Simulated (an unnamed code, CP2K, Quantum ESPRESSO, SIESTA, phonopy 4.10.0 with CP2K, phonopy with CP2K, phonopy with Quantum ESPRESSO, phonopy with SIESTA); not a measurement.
# TaO2 (P-3m1): modes at Γ in several programs, part 3 of 3

Aim: the zone-centre modes of TaO2 (P-3m1) from the forces on displaced atoms, in more than one program.

Quantum ESPRESSO 7.5; DFT LDA, scalar-relativistic, plane waves, JTH PAW pseudopotentials (first level; the others are named where they enter).

So far, highest optical zone-centre mode (no LO-TO term) (cm⁻¹): step 5 (force constants by phonopy, Quantum ESPRESSO LDA (own cell)) 612; step 8 (from forces to phonons, SIESTA LDA DZP (own cell)) 643; step 12 (from forces to phonons, CP2K LDA DZVP-MOLOPT-SR-GTH (own cell)) 631.

## Step 16: Force constants by phonopy, CP2K GFN1-xTB

Level of this step: GFN1-xTB tight binding, periodic (phonopy 4.10.0 with CP2K).

Input file phonons.py:

```python
import numpy as np
import phonopy

ph = phonopy.load('phonopy_disp.yaml', produce_fc=False, is_nac=False)
f = np.load('forces.npy')
ph.forces = f - f.mean(axis=1, keepdims=True)
ph.produce_force_constants()
ph.symmetrize_force_constants()
ph.run_qpoints([[0, 0, 0]])
print('THz', np.round(ph.qpoints.frequencies[0], 3))
ph.set_irreps([0, 0, 0], degeneracy_tolerance=0.05)
ph.show_irreps()
```

Launch:

```sh
> python phonons.py
```

The program printed:

```text
THz [-2.422 -2.422  0.     0.     0.     8.518  8.518 15.226 16.601]

-------------------------------
  Irreducible representations
-------------------------------
q-point: [0. 0. 0.]
Point group: -3m
Point group at q-point: -3m

Original rotation matrices:

     1         2         3         4         5         6
 --------  --------  --------  --------  --------  --------
  1  0  0  -1  0  0   0 -1  0   0  1  0  -1  1  0   1 -1  0
  0  1  0   0 -1  0   1 -1  0  -1  1  0  -1  0  0   1  0  0
  0  0  1   0  0 -1   0  0  1   0  0 -1   0  0  1   0  0 -1

     7         8         9        10        11        12
 --------  --------  --------  --------  --------  --------
[...]
Transformation matrix:

 1.000 -0.000  0.000
 0.000  1.000  0.000
 0.000  0.000  1.000

Rotation matrices after transformation matrix:

     E         i        C3        S6        C3        S6
 --------  --------  --------  --------  --------  --------
[...]
C2'       sgd       C2'       sgd       C2'       sgd
 --------  --------  --------  --------  --------  --------
[...]
1  0  0  -1  0  0   0 -1  0   0  1  0  -1  1  0   1 -1  0
  0  0 -1   0  0  1   0  0 -1   0  0  1   0  0 -1   0  0  1

Character table:

  1 (  -2.422): Eg
    ( 2,   0.0) ( 2,   0.0) ( 1, 180.0) ( 1, 180.0) ( 1, 180.0) ( 1, 180.0)
    ( 0,   0.0) ( 0,   0.0) ( 0,   0.0) ( 0,   0.0) ( 0,   0.0) ( 0,   0.0)

  3 (  -0.000): Not found. Try adjusting tolerance value in IRREPS.
    ( 3,   0.0) ( 3, 180.0) ( 0,   0.0) ( 0,   0.0) ( 0,   0.0) ( 0,   0.0)
[...]
6 (   8.518): Eu
[...]
8 (  15.226): A2u
[...]
9 (  16.601): A1g
    ( 1,   0.0) ( 1,   0.0) ( 1,   0.0) ( 1,   0.0) ( 1,   0.0) ( 1,   0.0)
    ( 1,   0.0) ( 1,   0.0) ( 1,   0.0) ( 1,   0.0) ( 1,   0.0) ( 1,   0.0)
```

Worked out from the results:

- highest optical zone-centre mode (no LO-TO term): 553.7 cm⁻¹
- lowest optical zone-centre mode: -80.78 cm⁻¹

No LO-TO term; unit eigenvectors of the mass-weighted matrix. Modes at Γ, with each element's share of the kinetic energy (negative means imaginary):

```csv
mode,frequency (cm⁻¹),Ta %,O %
1,-80.8,0,100
2,-80.8,0,100
3,0.0,85,15
4,0.0,85,15
5,0.0,85,15
6,284.1,15,85
7,284.1,15,85
8,507.9,15,85
9,553.7,0,100
```

Displacements in mode 1 (-80.8 cm⁻¹), the largest set to 1:
```
Ta1  0.00  0.00  0.00
O2   1.00  0.68  0.00
O3  -1.00 -0.68  0.00
```

Displacements in mode 7 (284.1 cm⁻¹), the largest set to 1:
```
Ta1 -0.01 -0.18  0.00
O2   0.04  1.00  0.00
O3   0.04  1.00  0.00
```

The highest optical mode goes from 612 cm⁻¹ in the first level to 554 cm⁻¹ in the same cell, which was relaxed with LDA and not with GFN1-xTB. An imaginary mode of 81i cm⁻¹ appears.

## Step 17: The two compared: Quantum ESPRESSO LDA JTH PAW 50 (own cell) and CP2K GFN1-xTB

Modes are paired by rank here, not by symmetry.

Worked out from the results:

```yaml
root_mean_square_difference: 251.2 cm⁻¹
largest_difference: 419.0 cm⁻¹
```

Mode numbers are those of the first run; the acoustic modes at Γ are left out. Frequencies side by side, by row:

| q (reciprocal lattice) | mode | Quantum ESPRESSO LDA JTH PAW 50 (own cell) (cm⁻¹) | CP2K GFN1-xTB (cm⁻¹) |
| --- | --- | --- | --- |
| 0 0 0 | 4 | 338.2 | -80.78 |
| 0 0 0 | 5 | 338.2 | -80.78 |
| 0 0 0 | 6 | 375.9 | 284.1 |
| 0 0 0 | 7 | 375.9 | 284.1 |
| 0 0 0 | 8 | 594.1 | 507.9 |
| 0 0 0 | 9 | 611.8 | 553.7 |

The largest difference on the solved modes is 419.0 cm⁻¹, 68 % of the first level's highest frequency, between 338 and 81i cm⁻¹ as paired by rank.

## Step 18: All levels side by side

Results are set side by side.

Optical modes at the zone centre, no LO-TO term. Levels:

| level | volume (Å³/atom) | highest (cm⁻¹) | median (cm⁻¹) | lowest optical (cm⁻¹) | imaginary modes |
| --- | --- | --- | --- | --- | --- |
| Quantum ESPRESSO LDA JTH PAW 50 (own cell) | 51.68 | 611.8 | 375.9 | 338.2 | 0 |
| SIESTA LDA DZP (own cell) | 51.4 | 643.2 | 376.5 | 341.2 | 0 |
| CP2K LDA DZVP-MOLOPT-SR-GTH 700 (own cell) | 49.13 | 631.1 | 404.7 | 359.3 | 0 |
| CP2K GFN1-xTB | 51.68 | 553.7 | 284.1 | -80.8 | 2 |

The highest mode spans 553.7 to 643.2 cm⁻¹ over the rows.

## Step 19: Summary of results

```
space group after relaxation                                                : P-3m1
highest and lowest optical mode, Quantum ESPRESSO LDA JTH PAW 50 (own cell) : 612 and 338 cm⁻¹
highest and lowest optical mode, SIESTA LDA DZP (own cell)                  : 643 and 341 cm⁻¹
highest and lowest optical mode, CP2K LDA DZVP-MOLOPT-SR-GTH 700 (own cell) : 631 and 359 cm⁻¹
highest and lowest optical mode, CP2K GFN1-xTB                              : 554 and -81 cm⁻¹
highest optical zone-centre mode (no LO-TO term) (first level)              : 611.8 cm⁻¹
```

**Reading.** With Quantum ESPRESSO LDA the optical modes of TaO2 at the zone centre run from 338 to 612 cm⁻¹, so it is stable at Γ. In the first level's cell, CP2K GFN1-xTB misses Quantum ESPRESSO LDA JTH PAW 50 by 41 % of its highest frequency (root mean square). Each in its own relaxed cell, SIESTA LDA DZP misses Quantum ESPRESSO LDA JTH PAW 50 by 2.3 %, and CP2K LDA DZVP-MOLOPT-SR-GTH 700, the farthest, misses it by 4.1 % of its highest frequency (root mean square). Of the further levels SIESTA LDA DZP (own cell) and CP2K LDA DZVP-MOLOPT-SR-GTH 700 (own cell) stand closest, 3.4 % apart by the same measure. Imaginary modes count as negative numbers here; near zero a small change of the force constants moves a frequency far, so these shares overstate differences in soft modes and another measure could rank the levels otherwise. Where modes are paired by rank, a crossing of modes can hide larger changes than these shares show. Only CP2K GFN1-xTB has imaginary modes at the zone centre. Fitted and semiempirical models are trusted only near the systems that they were fitted to. These are harmonic frequencies at zero temperature: anharmonic shifts and linewidths and thermal expansion are left out. Spin-orbit coupling is left out, which can matter for the heavy elements here. The sheet is repeated along c with vacuum between and no cut of the Coulomb interaction. In a metal the frequencies hang on the k mesh and the smearing, most of all near Kohn anomalies. The runs are without spin polarisation, although the cell has an odd electron count or an open d or f shell, so a magnetic state was not tested. The sheet was typed on a prototype. The electrons are smeared by 0.0999611 and 0.1 eV in the forces, which acts like an electron temperature; in a metal or semimetal, modes can move by several per cent with it and with the k mesh.

Wall times in the study that this comes from, which may hold more runs than are used here (TaO2, 3 atoms), all on 2 threads of Arm Neoverse V1, shared host:

| program | run | level | k-mesh | cutoff | basis | supercell | wall time |
| --- | --- | --- | --- | --- | --- | --- | --- |
| unnamed code | SCF | LDA | 9×9×1 | 420 eV | – | – | 1.2 s |

[Host names and launcher messages were left out of these logs when they were recorded.]

[Logs are printed without paths, hosts, clocks, repeated set-up lines and the standing remarks that a program may print on its own settings, such as how far it seeks lower states.]

[Hosts, paths, dates, database ids (printed as entryN), source tags and the programs' standing remarks are cut or masked in the printed files.]
